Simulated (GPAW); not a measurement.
## Core-hole calculation of the Ti K edge in TiO2 (Rutile, P4_2/mnm)

Aim: the dependence of the Ti K near-edge features of TiO2 (Rutile, P4_2/mnm) on volume.

Calculated with GPAW 26.7.0; X-ray absorption from dipole matrix elements to empty bands, plane-wave PAW LDA.

### Step 1. Set-up

The structure is tetragonal, space group P4_2/mnm (No. 136). The conventional cell has a = 4.592 Å, b = 4.592 Å, c = 2.957 Å, α = 90.00°, β = 90.00°, γ = 90.00°. Ti has 6 O at 1.95 to 1.98 Å nearest. Nearest to O lie 3 Ti at 1.95 to 1.98 Å. Farther neighbours and most contacts between anions are not listed.

As a file:

```cif
data_structure
_symmetry_space_group_name_H-M 'P4_2/mnm'
_symmetry_Int_Tables_number 136
_cell_length_a 4.5922
_cell_length_b 4.5922
_cell_length_c 2.9574
_cell_angle_alpha 90.000
_cell_angle_beta 90.000
_cell_angle_gamma 90.000
_cell_volume 62.37
loop_
_atom_site_label
_atom_site_type_symbol
_atom_site_symmetry_multiplicity
_atom_site_Wyckoff_symbol
_atom_site_fract_x
_atom_site_fract_y
_atom_site_fract_z
_atom_site_occupancy
Ti1 Ti 2 a 0.50000 0.50000 0.50000 1
O1 O 4 f 0.80496 0.19504 0.50000 1
```

### Step 2. The field without a hole

The ground state comes first: it tells whether the system has a gap, which decides how the excited electron is treated.

Contents of scf.py:

```python
import numpy as np
from ase import Atoms
from ase.parallel import parprint, paropen
from gpaw import GPAW, PW, FermiDirac, Mixer, MixerDif, setup_paths
from gpaw.test import gen
setup_paths.insert(0, '.')
gen('Ti', name='nch1s', xcname='LDA', corehole=(1, 0, 0), write_xml=True)
from gpaw.mpi import world
world.barrier()

atoms = Atoms('Ti2O4',
    cell=[[4.5922, 0, 0],
     [0, 4.5922, 0],
     [0, 0, 2.9574]],
    scaled_positions=[[0.5, 0.5, 0.5],
     [0, 0, 0],
     [0.80496, 0.19504, 0.5],
     [0.69504, 0.69504, 0],
     [0.19504, 0.80496, 0.5],
     [0.30496, 0.30496, 0]],
    pbc=True)
atoms.calc = calc = GPAW(legacy_gpaw=True, mode=PW(500, force_complex_dtype=True), xc='LDA', setups={0: 'nch1s'},
    kpts={'size': (6, 6, 8), 'gamma': True}, occupations=FermiDirac(0.05),
    charge=0, mixer=Mixer(0.1, 5, 50), maxiter=150,
    convergence={'density': 0.0001, 'eigenstates': 1e-6}, txt='scf.txt')
energy = atoms.get_potential_energy() + calc.get_reference_energy()
ef = calc.get_fermi_level()
out = dict(energy=energy, fermi=ef, forces=atoms.get_forces().tolist())
parprint(f'all-electron energy {energy:.4f} eV, Fermi level {ef:.4f} eV')
ev = np.array([[calc.get_eigenvalues(k, s) for k in range(len(calc.get_ibz_k_points()))] for s in range(calc.get_number_of_spins())])
out['homo'], out['lumo'], out['counts'] = ev[ev < ef].max(), ev[ev > ef].min(), sorted(set((ev < ef).sum((0, 2)).tolist()))
out['filled'] = (ev[:, 0] < ef).sum(1).tolist()
import json
with paropen('out.json', 'w') as f:
    json.dump(out, f)
```

Launch:

```
> OMP_NUM_THREADS=1 mpirun -n 4 gpaw python scf.py
```

Numbers of over 12 decimals in the logs are rounded to 6 here.

Output:

```text
Input parameters:
  convergence: {density: 0.0001,
                eigenstates: 1e-06}
  kpts: {gamma: True,
         size: (6, 6, 8)}
  maxiter: 150
  mixer: {backend: pulay,
          beta: 0.1,
          method: separate,
          nmaxold: 5,
          weight: 50}
  mode: {ecut: 500.0,
         force_complex_dtype: True,
         name: pw}
  occupations: {fixmagmom: False,
                name: fermi-dirac,
                width: 0.05}
  setups: {0: nch1s}

Initialize ...

[... PAW data sets ...]

Reference energy: -54459.530386  # eV

Spin-paired calculation

[... convergence settings ...]
Symmetries present (total): 8
  [... symmetry matrices ...]

288 k-points: 6 x 6 x 8 Monkhorst-Pack grid + [1/12,1/12,1/16]
65 k-points in the irreducible part of the Brillouin zone
       k-points in crystal coordinates                weights
   0:     0.00000000    0.00000000    0.00000000          1/288
   1:     0.00000000    0.00000000    0.12500000          2/288
   2:     0.00000000    0.00000000    0.25000000          2/288
   3:     0.00000000    0.00000000    0.37500000          2/288
   4:     0.00000000    0.00000000    0.50000000          1/288
   5:     0.16666667   -0.16666667    0.00000000          2/288
   6:     0.16666667   -0.16666667    0.12500000          4/288
   7:     0.16666667   -0.16666667    0.25000000          4/288
   8:     0.16666667   -0.16666667    0.37500000          4/288
   9:     0.16666667   -0.16666667    0.50000000          2/288
          ...
  64:     0.50000000    0.50000000    0.50000000          1/288

Wave functions: Plane wave expansion
  Cutoff energy: 500.000 eV
  Number of coefficients (min, max): 1556, 1612
  Pulay-stress correction: 0.000000 eV/Ang^3 (de/decut=0.000000)
  Using FFTW library
  Wavefunction extrapolation:
    Improved wavefunction reuse through dual PAW basis

Occupation numbers: Fermi-Dirac:
  width: 0.0500  # eV

Eigensolver
   Davidson(niter=2)

Densities:
  Coarse grid: 24*24*16 grid
  Fine grid: 48*48*32 grid
  Total Charge: 0.000000

Density mixing:
  Method: separate
  Backend: pulay
  Linear mixing parameter: 0.1
  old densities: 5
  Width of damping distribution: 1.1
  Damping of long wavelength oscillations: 50

[... Hamiltonian set-up ...]
Number of atoms: 6
Number of atomic orbitals: 42
Number of bands in calculation: 33
Number of valence electrons: 48
Bands to converge: occupied

... initialized

Initializing position-dependent things.

Density initialized from atomic densities
Creating initial wave functions:
  33 bands from LCAO basis set

Positions:
   0 Ti     2.296100    2.296100    1.478700    ( 0.0000,  0.0000,  0.0000)
   1 Ti     0.000000    0.000000    0.000000    ( 0.0000,  0.0000,  0.0000)
   2 O      3.696537    0.895663    1.478700    ( 0.0000,  0.0000,  0.0000)
   3 O      3.191763    3.191763    0.000000    ( 0.0000,  0.0000,  0.0000)
   4 O      0.895663    3.696537    1.478700    ( 0.0000,  0.0000,  0.0000)
   5 O      1.400437    1.400437    0.000000    ( 0.0000,  0.0000,  0.0000)

Unit cell:
           periodic     x           y           z      points  spacing
  1. axis:    yes    4.592200    0.000000    0.000000    24     0.1913
  2. axis:    yes    0.000000    4.592200    0.000000    24     0.1913
  3. axis:    yes    0.000000    0.000000    2.957400    16     0.1848

  Lengths:   4.592200   4.592200   2.957400
  Angles:   90.000000  90.000000  90.000000

Effective grid spacing dv^(1/3) = 0.1891

iter:   1   -64.271359
iter:   2   -59.185008   -0.97  -0.92
iter:   3   -55.922844   -0.12  -1.04
iter:   4   -55.943303   -1.33  -1.44
iter:   5   -56.118795   -2.07  -1.38
iter:   6   -55.724841   -1.12  -1.55
iter:   7   -55.705128   -2.01  -2.17
iter:   8   -55.698499   -2.61  -2.34
iter:   9   -55.695208c  -3.64  -2.63
iter:  10   -55.695385c  -4.44  -2.94
iter:  11   -55.694700c  -4.08  -2.95
iter:  12   -55.694690c  -5.21  -3.78
iter:  13   -55.694690c  -6.07c -4.03c

Converged after 13 iterations.

Dipole moment: (0.000000, 0.000000, -0.000000) |e|*Ang

Energy contributions relative to reference atoms: (reference = -54459.530386)

Kinetic:        +42.623351
Potential:      -51.318511
External:        +0.000000
XC:             -47.347746
Entropy (-ST):   -0.000000
Local:           +0.348217
SIC:             +0.000000
--------------------------
Free energy:    -55.694690
Extrapolated:   -55.694690

Showing only first 2 kpts
 Kpt  Band  Eigenvalues  Occupancy
  0    22      4.87298    2.00000
  0    23      5.31827    2.00000
  0    24      7.11781    0.00000
  0    25      7.40272    0.00000

  1    22      4.54433    2.00000
  1    23      5.21736    2.00000
  1    24      7.49992    0.00000
  1    25      7.55574    0.00000

Fermi level: 6.18096

Gap: 1.800 eV
Transition (v -> c):
  (s=0, k=0, n=23, [0.00, 0.00, 0.00]) -> (s=0, k=0, n=24, [0.00, 0.00, 0.00])
No difference between direct/indirect transitions

Forces in eV/Ang:
  0 Ti    0.00000    0.00000    0.00000
  1 Ti   -0.00000    0.00000    0.00000
  2 O    -0.00720    0.00720    0.00000
  3 O     0.00806    0.00806    0.00000
  4 O     0.00720   -0.00720    0.00000
  5 O    -0.00806   -0.00806    0.00000
Scalar-relativistic atomic LDA calculation for Ti (Titanium, Z=22)
Core hole in 1s state (1s occupation: 2.0)
600 radial gridpoints.
|------------------------------------------------|
|------------------------------------------------|
[... the atom generator's iteration count ...]

Energy contributions:
-------------------------
Kinetic:     +858.169401
XC:           -40.035523
Potential:  -1669.760805
-------------------------
Total:       -851.626927

state      eigenvalue         ekin         rmax
-----------------------------------------------
1s^2.0 :  -178.412898   235.142209        0.046
2s^2.0 :   -19.674824    40.676506        0.270
2p^6.0 :   -16.315972    39.591103        0.219
3s^2.0 :    -2.287902     8.427789        0.869
3p^6.0 :    -1.425558     7.161594        0.900
3d^2.0 :    -0.164024     3.704740        0.977
4s^2.0 :    -0.168799     0.875365        2.882
4p^0.0 :    -0.056429     0.465286        3.811
-----------------------------------------------
(units: Bohr and Hartree)

Generating PAW setup
Kinetic energy of the core from tauc = 793.509929
Cutoffs:
rc(s)=2.400
rc(p)=2.000
rc(d)=2.000
rc(vbar)=1.800
rc(comp)=2.300
rc(nct)=2.400

Kinetic energy of the core states: 789.184048
Charge: 0.0
Core electrons: 10.0
Valence electrons: 12.0
Pseudo-core charge: 0.000001
Shape function alpha=1.890
Pseudo-electron charge 6.382666
state    eigenvalue         norm
--------------------------------
3s(2) :    -2.287902     0.302066
4s(2) :    -0.168799     0.990650
3p(6) :    -1.425558     0.436626
4p(0) :    -0.056429     0.981035
3d(2) :    -0.164024     0.588737
*d    :     0.835976
--------------------------------

Diagonalizing with gridspacing h=0.050

state   all-electron     PAW
-------------------------------
3s:      -2.287902    -2.288205
3p:      -1.425558    -1.426242
3d:      -0.164024    -0.164519
*f:                    0.065395
-------------------------------
all-electron energy -54515.2251 eV, Fermi level 6.1810 eV
```

Elapsed: 16 s, on 4 MPI ranks of Intel Xeon Platinum 8375C at 2.90GHz (Ice Lake), shared host; peak memory 0.22 GiB; 59 s of CPU time.

The mesh shows a gap of 1.80 eV, so the hole is first treated in a charged cell, without the excited electron.

### Step 3. Reference energy of the supercell

The photon energy needs a difference of total energies, so the cell and mesh of the coming hole run are first run without a hole.

scf.py, as its differences from that of step 2:

```diff
@@ -10,15 +10,21 @@
 
-atoms = Atoms('Ti2O4',
-    cell=[[4.5922, 0, 0],
-     [0, 4.5922, 0],
-     [0, 0, 2.9574]],
-    scaled_positions=[[0.5, 0.5, 0.5],
+atoms = Atoms('Ti4O8',
+    cell=[[4.5922, 0, 2.9574],
+     [0, 4.5922, 2.9574],
+     [-4.5922, 0, 2.9574]],
+    scaled_positions=[[0.25, 0.5, 0.75],
+     [0.75, 0.5, 0.25],
      [0, 0, 0],
-     [0.80496, 0.19504, 0.5],
-     [0.69504, 0.69504, 0],
-     [0.19504, 0.80496, 0.5],
-     [0.30496, 0.30496, 0]],
+     [0.5, 0, 0.5],
+     [0.55496, 0.19504, 0.75],
+     [0.05496, 0.19504, 0.25],
+     [0, 0.69504, 0.30496],
+     [0.5, 0.69504, 0.80496],
+     [0.94504, 0.80496, 0.75],
+     [0.44504, 0.80496, 0.25],
+     [0, 0.30496, 0.69504],
+     [0.5, 0.30496, 0.19504]],
     pbc=True)
 atoms.calc = calc = GPAW(legacy_gpaw=True, mode=PW(500, force_complex_dtype=True), xc='LDA', setups={0: 'nch1s'},
-    kpts={'size': (6, 6, 8), 'gamma': True}, occupations=FermiDirac(0.05),
+    kpts={'size': (4, 4, 4), 'gamma': True}, occupations=FermiDirac(0.02),
     charge=0, mixer=Mixer(0.1, 5, 50), maxiter=150,
```

Output:

```text
Input parameters:
  convergence: {density: 0.0001,
                eigenstates: 1e-06}
  kpts: {gamma: True,
         size: (4, 4, 4)}
  maxiter: 150
  mixer: {backend: pulay,
          beta: 0.1,
          method: separate,
          nmaxold: 5,
          weight: 50}
  mode: {ecut: 500.0,
         force_complex_dtype: True,
         name: pw}
  occupations: {fixmagmom: False,
                name: fermi-dirac,
[...]
4s(2) :    -0.168799     0.990650
3p(6) :    -1.425558     0.436626
4p(0) :    -0.056429     0.981035
3d(2) :    -0.164024     0.588737
*d    :     0.835976
--------------------------------

Diagonalizing with gridspacing h=0.050

state   all-electron     PAW
-------------------------------
3s:      -2.287902    -2.288205
3p:      -1.425558    -1.426242
3d:      -0.164024    -0.164519
*f:                    0.065395
-------------------------------
all-electron energy -109030.4405 eV, Fermi level 6.0473 eV
[key lines of the parts left out:]
Converged after 21 iterations.
Dipole moment: (-0.000000, 0.000000, 0.000000) |e|*Ang
Free energy:   -111.379735
Fermi level: 6.04729
```

Elapsed: 32 s, on 4 MPI ranks; peak memory 0.29 GiB.

Reference energy: -109030.440 eV with the cores included.

[end of part 1 of 4]

[Banner, clock and machine lines of the logs are left out without a mark of their own.]

[Logs are printed without paths, hosts, clocks, repeated set-up lines and the standing remarks that a program may print on its own settings, such as how far it seeks lower states.]

[Hosts, paths, dates, database ids (printed as entryN), source tags and the programs' standing remarks are cut or masked in the printed files.]

[Lists of maxima count a maximum above −3 eV only where it reaches 4 % of the highest in the window and stands out from its surroundings by 2 % of it (1.5 % where it reaches 55 %); shoulders and weaker maxima are passed over, and of the rest the first, up to two pre-edge ones and the few strongest are named.]
